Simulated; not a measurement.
# Simulated STM of Au(211), part 2 of 2

What would an STM show on Au(211) at several biases?

Plane-wave DFT, PBE, built-in PAW (the session's first sound run).

So far, work function, upper face (eV): step 2 (relaxation) 5.09; step 3 (band densities for the images) 5.11.

### 4. Another functional: hamiltonian.xc = "r2scan"

This step: plane-wave DFT, r2SCAN, built-in PAW; Tersoff-Hamann images, but for the change named below.

The geometry is kept and the functional is r2SCAN; other changes against the main runs: but for the change named below files and cutoff 420 → 500.

File input.yaml:

```yaml
crystal:
  lattice:
    - [2.88499567, 0.0, 0.0]
    - [0.0, 7.06676729, 0.0]
    - [0.0, 0.0, 25.3282651255]
  atoms:
    - { symbol: Au, position: [0.5, 0.0, 0.3355934549] }
    - { symbol: Au, position: [0.0, 0.66666667, 0.3684747639] }
    - { symbol: Au, position: [0.5, 0.33333333, 0.4013560729] }
    - { symbol: Au, position: [0.0, 0.0026189714, 0.4376242694] }
    - { symbol: Au, position: [0.5, 0.6608517259, 0.4721743596] }
    - { symbol: Au, position: [0.0, 0.3226927186, 0.5070685537] }
    - { symbol: Au, position: [0.5, -0.0104160596, 0.5409646968] }
    - { symbol: Au, position: [0.0, 0.6459525042, 0.5732961476] }
    - { symbol: Au, position: [0.5, 0.3180083007, 0.6157770721] }
    - { symbol: Au, position: [0.0, -0.0054386729, 0.646161083] }
    - { symbol: Au, position: [0.5, 0.6639724155, 0.6720011312] }
kpoints:
  mp_grid: { grid: [20, 10, 1] }
hamiltonian:
  xc: r2scan
scf:
  occupations: { method: fermi_dirac, width: 0.05 }
  convergence: { dr2_threshold: 1.0e-09 }
  n_extra_bands: 23
efield:
  axis: 3
  dipole_correction: true
  ramp_position: 0.97
  ramp_width: 0.06
output:
  band_densities: [{ e_range: [-0.5, 0] }, { e_range: [0, 0.5] }]
  write_potential: true
  write_density: true
  volumetric_format: npy
```

Command:

```console
$ dft run input.yaml --threads 4 --pin off --max-ram 12288MiB --backend cpu --events-out ev --progress --plain --runs-dir out
```

The job ended after 8.4 min (4 threads of Arm Neoverse V1, shared host; peak memory 6.3 GiB; 33 min of CPU time).

Numbers from this step:

| Quantity | Value |
| --- | --- |
| energy at zero smearing | -144795.9706 eV |
| work function, upper face | 5.128 eV |
| work function, lower face | 5.108 eV |
| dipole along the normal | -0.002270 e·Å |
| decay constant at -0.5 V | 1.276 Å⁻¹ |
| decay constant at +0.5 V | 1.221 Å⁻¹ |
| step between the vacuum levels | 0.02012 eV |

Tip height over the top atom over a1 and a2. Constant current at the density 3.631e-05 e/Å^3, sample bias -0.5 V.

Ten even steps from '0' (2.52 Å) to '9' (3.27 Å):
```
555555555555555555555555
666666666666666666666666
777777777777777777777777
777777778888888887777777
888888888888888888888888
888889999999999999998888
999999999999999999999999
999999999999999999999999
999999999999999999999999
999999999999999999999999
888888999999999999988888
888888888888888888888888
777777777777777777777777
666666666666666666666666
444444555555555555544444
333333333333333333333333
112222222222222222222221
000000111111111111100000
000000000000000000000000
000000000000000000000000
000000000000000000000000
110000000000000000000001
111111111111111111111111
222222222222222222222222
333333333333333333333333
444444433333333333444444
444444444444444444444444
```
Columns: a1 from 0 to 0.958; rows upwards: a2 from 0 to 0.963.

Tip height over the top atom over a1 and a2. Constant current at the density 5.379e-05 e/Å^3, sample bias +0.5 V.

Ten even steps from '_' (2.36 Å) to '@' (3.33 Å):
```
++++++++++++++++++++++++++++++++++++++++++++++++
++++++++**********************************++++++
**************######################************
####################%%%%%%%%%%##################
%%%%%%%%%%%%%%%%%%%%%%%%%%%%%%%%%%%%%%%%%%%%%%%%
%%%%%%%%%%@@@@@@@@@@@@@@@@@@@@@@@@@@@@@@%%%%%%%%
@@@@@@@@@@@@@@@@@@@@@@@@@@@@@@@@@@@@@@@@@@@@@@@@
@@@@@@@@@@@@@@@@@@@@@@@@@@@@@@@@@@@@@@@@@@@@@@@@
@@@@@@@@@@@@@@@@@@@@@@@@@@@@@@@@@@@@@@@@@@@@@@@@
@@@@@@@@@@@@@@@@@@@@@@@@@@@@@@@@@@@@@@@@@@@@@@@@
%%%%%%%%@@@@@@@@@@@@@@@@@@@@@@@@@@@@@@@@@@%%%%%%
%%%%%%%%%%%%%%%%%%%%%%%%%%%%%%%%%%%%%%%%%%%%%%%%
######################%%%%%%####################
************************************************
++++++++++++++++++++++++++++++++++++++++++++++++
------------==========================----------
::::::::::::::::::::::::::::::::::::::::::::::::
................................................
________________________________________________
________________________________________________
________________________________________________
________________________________________________
................................................
::::::::::::..........................::::::::::
::::::::::::::::::::::::::::::::::::::::::::::::
------------------------------------------------
================================================
```
Columns: a1 from 0 to 0.958; rows upwards: a2 from 0 to 0.963.

The work function comes to 5.13 eV, +0.01 eV from the first level.

### 5. Another functional: hamiltonian.xc = "lda"

This step: plane-wave DFT, LDA, built-in PAW; Tersoff-Hamann images, but for the change named below.

The geometry is kept and the functional is LDA; other changes against the main runs: but for the change named below files.

Edit input.yaml of step 4 so:

```diff
@@ -20,3 +20,3 @@
 hamiltonian:
-  xc: r2scan
+  xc: lda
 scf:
```

Wall time 3.3 min (4 threads); peak memory 4.4 GiB; 13 min of CPU time.

Numbers from this step:

```
energy at zero smearing        : -141510.5282 eV
work function, upper face      : 5.531 eV
work function, lower face      : 5.507 eV
dipole along the normal        : -0.002599 e·Å
decay constant at -0.5 V       : 1.303 Å⁻¹
decay constant at +0.5 V       : 1.253 Å⁻¹
step between the vacuum levels : 0.02307 eV
```

Tip height over the top atom over a1 and a2. Constant current at the density 3.788e-05 e/Å^3, sample bias -0.5 V.

Ten even steps from '_' (2.48 Å) to '@' (3.28 Å):
```
++++++++++++++++++++++++++++++++++++++++
****************************************
########################################
%%%%%%%%%%%%%%%%%%%%%%%%%%%%%%%%%%%%%%%%
%%%%%%%%%%%%@@@@@@@@@@@@@@@@@@%%%%%%%%%%
@@@@@@@@@@@@@@@@@@@@@@@@@@@@@@@@@@@@@@@@
@@@@@@@@@@@@@@@@@@@@@@@@@@@@@@@@@@@@@@@@
@@@@@@@@@@@@@@@@@@@@@@@@@@@@@@@@@@@@@@@@
%%%%@@@@@@@@@@@@@@@@@@@@@@@@@@@@@@@@@@%%
%%%%%%%%%%%%%%@@@@@@@@@@@@@@%%%%%%%%%%%%
############%%%%%%%%%%%%%%%%%%##########
**************##############************
++++++++++++++++++++++++++++++++++++++++
--------------==============------------
....::::::::::::::::::::::::::::::::::..
______________..............____________
________________________________________
________________________________________
________________________________________
........................................
::::::::::::::::::::::::::::::::::::::::
----------------------------------------
========================================
++++++++++++++++++++++++++++++++++++++++
```
Columns: a1 from 0 to 0.95; rows upwards: a2 from 0 to 0.958.

Tip height over the top atom over a1 and a2. Constant current at the density 5.147e-05 e/Å^3, sample bias +0.5 V.

Ten even steps from '_' (2.38 Å) to '@' (3.33 Å):
```
================++++++++++==============
++++++++**************************++++++
********##########################******
##########%%%%%%%%%%%%%%%%%%%%%%########
%%%%%%%%%%%%%%%%@@@@@@@@@@%%%%%%%%%%%%%%
@@@@@@@@@@@@@@@@@@@@@@@@@@@@@@@@@@@@@@@@
@@@@@@@@@@@@@@@@@@@@@@@@@@@@@@@@@@@@@@@@
@@@@@@@@@@@@@@@@@@@@@@@@@@@@@@@@@@@@@@@@
@@@@@@@@@@@@@@@@@@@@@@@@@@@@@@@@@@@@@@@@
%%%%%%%%%%@@@@@@@@@@@@@@@@@@@@@@%%%%%%%%
####%%%%%%%%%%%%%%%%%%%%%%%%%%%%%%%%%%##
****##################################**
++++++++++**********************++++++++
========================================
::::::::::::::--------------::::::::::::
........................................
________________________________________
________________________________________
________________________________________
........__________________________......
........................................
::::::::::::::::::::::::::::::::::::::::
----------------::::::::::--------------
============------------------==========
```
Columns: a1 from 0 to 0.95; rows upwards: a2 from 0 to 0.958.

The work function comes to 5.53 eV, +0.42 eV from the first level.

### 6. A changed input

This step: plane-wave DFT, PBE, built-in PAW; Tersoff-Hamann images.

A run with a changed input: it repeats the earlier run that gave the images with kpoints.mp_grid.grid from [20, 10, 1] to [5, 2, 1]; its output block differs too.

Edit input.yaml of step 5 so:

```diff
@@ -18,5 +18,5 @@
 kpoints:
-  mp_grid: { grid: [20, 10, 1] }
+  mp_grid: { grid: [5, 2, 1] }
 hamiltonian:
-  xc: lda
+  xc: pbe
 scf:
```

Run time: 16 s. Hardware: 4 threads; peak memory 1.5 GiB.

```tsv
quantity	this run	earlier run	difference
work function, upper face (eV)	5.120	5.115	0.0056
work function, lower face (eV)	5.097	5.094	0.0030
dipole along the normal (e·Å)	-0.002584	-0.002292	-2.9e-4
decay constant at -0.5 V (Å⁻¹)	1.275	1.249	0.026
corrugation at -0.5 V, setpoint from 3 Å (Å)	0.9075	0.8096	0.098
decay constant at +0.5 V (Å⁻¹)	1.173	1.195	-0.022
corrugation at +0.5 V, setpoint from 3 Å (Å)	1.264	0.9770	0.29
```

What moves beyond 0.01 in its unit (for the dipole 0.5 % and 5e-5 e·Å, for corrugations under 0.1 Å a tenth of their size): corrugation at +0.5 V, setpoint from 3 Å (+0.287 Å), corrugation at -0.5 V, setpoint from 3 Å (+0.0979 Å), dipole along the normal (-0.000291 e·Å), decay constant at -0.5 V (+0.0257 Å⁻¹) and decay constant at +0.5 V (-0.0224 Å⁻¹).

The change shows in the results, which are not taken further.

### 7. A changed input

Another changed input: it repeats the earlier run that gave the images with scf.occupations.width from 0.05 to 0.005; its output block differs too.

Edit input.yaml of step 6 so:

```diff
@@ -18,3 +18,3 @@
 kpoints:
-  mp_grid: { grid: [5, 2, 1] }
+  mp_grid: { grid: [20, 10, 1] }
 hamiltonian:
@@ -22,3 +22,3 @@
 scf:
-  occupations: { method: fermi_dirac, width: 0.05 }
+  occupations: { method: fermi_dirac, width: 0.005 }
   convergence: { dr2_threshold: 1.0e-09 }
```

It took 3.4 min on 4 threads; peak memory 4.5 GiB.

```tsv
quantity	this run	earlier run	difference
work function, upper face (eV)	5.102	5.115	-0.013
work function, lower face (eV)	5.081	5.094	-0.013
dipole along the normal (e·Å)	-0.002351	-0.002292	-5.9e-5
decay constant at -0.5 V (Å⁻¹)	1.251	1.249	0.0017
corrugation at -0.5 V, setpoint from 3 Å (Å)	0.8079	0.8096	-0.0017
decay constant at +0.5 V (Å⁻¹)	1.187	1.195	-0.0080
corrugation at +0.5 V, setpoint from 3 Å (Å)	0.9976	0.9770	0.021
```

What moves beyond 0.01 in its unit (for the dipole 0.5 % and 5e-5 e·Å, for corrugations under 0.1 Å a tenth of their size): corrugation at +0.5 V, setpoint from 3 Å (+0.0206 Å), work function, lower face (-0.0131 eV), work function, upper face (-0.0126 eV) and dipole along the normal (-5.9e-05 e·Å).

The change shows in the results, which are not taken further.

### 8. Summary of results

```yaml
work_function: 5.11 eV
filled_states_sample_bias_minus_0p1_v_setpoint_the_mean_density_at_3_a: corrugation 0.89 Å, highest over Au
filled_states_sample_bias_minus_0p1_v_setpoint_the_mean_density_at_5_a: corrugation 0.57 Å, highest over Au
filled_states_sample_bias_minus_0p5_v_setpoint_the_mean_density_at_3_a: corrugation 0.81 Å, highest over Au
filled_states_sample_bias_minus_0p5_v_setpoint_the_mean_density_at_5_a: corrugation 0.47 Å, highest over Au
filled_states_sample_bias_minus_1_v_setpoint_the_mean_density_at_3_a: corrugation 0.87 Å, highest over Au
filled_states_sample_bias_minus_1_v_setpoint_the_mean_density_at_5_a: corrugation 0.51 Å, highest over Au
empty_states_sample_bias_plus_0p1_v_setpoint_the_mean_density_at_3_a: corrugation 0.83 Å, highest over Au
empty_states_sample_bias_plus_0p1_v_setpoint_the_mean_density_at_5_a: corrugation 0.60 Å, highest over Au
empty_states_sample_bias_plus_0p5_v_setpoint_the_mean_density_at_3_a: corrugation 0.98 Å, highest over Au
empty_states_sample_bias_plus_0p5_v_setpoint_the_mean_density_at_5_a: corrugation 0.67 Å, highest over Au
empty_states_sample_bias_plus_1_v_setpoint_the_mean_density_at_3_a: corrugation 1.2 Å, highest over Au
empty_states_sample_bias_plus_1_v_setpoint_the_mean_density_at_5_a: corrugation 0.79 Å, highest over Au
```

**Reading.** The bright spots lie over Au in the filled states and over Au in the empty states, with corrugations from 0.47 to 1.2 Å. Between 3 and 5 Å the density falls as exp(−2κz) with κ from 1.14 to 1.26 Å⁻¹, so the current drops by a factor of 9.7 to 12 per ångström. On this stepped face the corrugation is mostly the profile of the step. Windows of 0.1 eV or less hold few states of the mesh, so their images are sensitive to sampling. The Tersoff-Hamann model takes an s-wave tip and leaves out forces between tip and sample. The in-plane cell was held at the value typed in, not relaxed. Spin-orbit coupling is left out, which matters for the bands of elements this heavy.

[Logs are printed without paths, hosts, clocks, repeated set-up lines and the standing remarks that a program may print on its own settings, such as how far it seeks lower states.]

[Hosts, paths, dates, database ids (printed as entryN), source tags and the programs' standing remarks are cut or masked in the printed files.]
